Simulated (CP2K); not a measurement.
Malonaldehyde enol has these distinct O atoms: O1 (bonded to C) and O5 (bonded to C and H).

```xyz
9

O     2.5329   -0.6616   -0.4711
C     1.4794   -0.2637    0.0312
C     0.1949   -0.3080   -0.6539
C    -0.9641    0.1331   -0.1151
O    -1.0294    0.6753    1.1337
H     1.4745    0.1579    1.0616
H     0.1699   -0.7240   -1.6596
H    -1.9086    0.0771   -0.6619
H    -1.9494    0.9139    1.3352
```

Their partial O K spectra (CP2K XAS_TDP, all-electron GAPW, PBEh(45%), aug-cc-pVDZ, TDA, GW2X-corrected core level, no relativity) are given in random order, each times the number of alike atoms.

Gaussian full width 0.5 eV, oscillator strength per eV, alike atoms added, rows of zeros left out:

| E (eV) | curve 1 | curve 2 |
| --- | --- | --- |
| 530.25 | 0.000 | 0.009 |
| 530.50 | 0.000 | 0.052 |
| 530.75 | 0.000 | 0.076 |
| 531.00 | 0.000 | 0.028 |
| 531.25 | 0.000 | 0.003 |
| 535.25 | 0.001 | 0.000 |
| 535.50 | 0.010 | 0.000 |
| 535.75 | 0.025 | 0.001 |
| 536.00 | 0.029 | 0.001 |
| 536.25 | 0.034 | 0.001 |
| 536.50 | 0.016 | 0.001 |
| 536.75 | 0.002 | 0.003 |
| 537.00 | 0.000 | 0.003 |
| 537.25 | 0.000 | 0.003 |
| 537.50 | 0.000 | 0.003 |
| 537.75 | 0.000 | 0.003 |
| 538.00 | 0.000 | 0.006 |
| 538.25 | 0.001 | 0.005 |
| 538.50 | 0.008 | 0.004 |
| 538.75 | 0.017 | 0.009 |
| 539.00 | 0.020 | 0.013 |
| 539.25 | 0.032 | 0.010 |
| 539.50 | 0.050 | 0.007 |
| 539.75 | 0.032 | 0.005 |
| 540.00 | 0.017 | 0.008 |
| 540.25 | 0.024 | 0.022 |
| 540.50 | 0.015 | 0.030 |
| 540.75 | 0.014 | 0.014 |
| 541.00 | 0.012 | 0.007 |
| 541.25 | 0.004 | 0.012 |
| 541.50 | 0.007 | 0.010 |
| 541.75 | 0.013 | 0.005 |
| 542.00 | 0.013 | 0.003 |
| 542.25 | 0.013 | 0.004 |
| 542.50 | 0.009 | 0.004 |
| 542.75 | 0.009 | 0.008 |
| 543.00 | 0.014 | 0.007 |
| 543.25 | 0.007 | 0.009 |
| 543.50 | 0.001 | 0.015 |

Question: Which curve belongs to which atom?

Curve 1: O5 (bonded to C and H), leading line at 535.77 eV (f = 0.012 an atom), ionisation energy 540.24 eV, term value 4.47 eV. Curve 2: O1 (bonded to C), leading line at 530.69 eV (f = 0.042 an atom), ionisation energy 537.33 eV, term value 6.64 eV. The leading line of an atom is its first one with 35 % of the strongest within 2.5 eV of its lowest line over the strength cut. A line lies at the core ionisation energy, which rises as an atom loses charge to its neighbours or to a π system, less the term value, which is large for a low π* or σ* orbital with weight on that atom.

The run (CP2K, core-level spectrum, PBEh(45%), all-electron, C3H4O2, 9 atoms, basis aug-cc-pVDZ) took 15 s on 2 threads of Arm Neoverse V2, shared host.

[Banner, clock and machine lines of the logs are left out without a mark of their own.]

[Logs are printed without paths, hosts, clocks, repeated set-up lines and the standing remarks that a program may print on its own settings, such as how far it seeks lower states.]

[Hosts, paths, dates, database ids (printed as entryN), source tags and the programs' standing remarks are cut or masked in the printed files.]
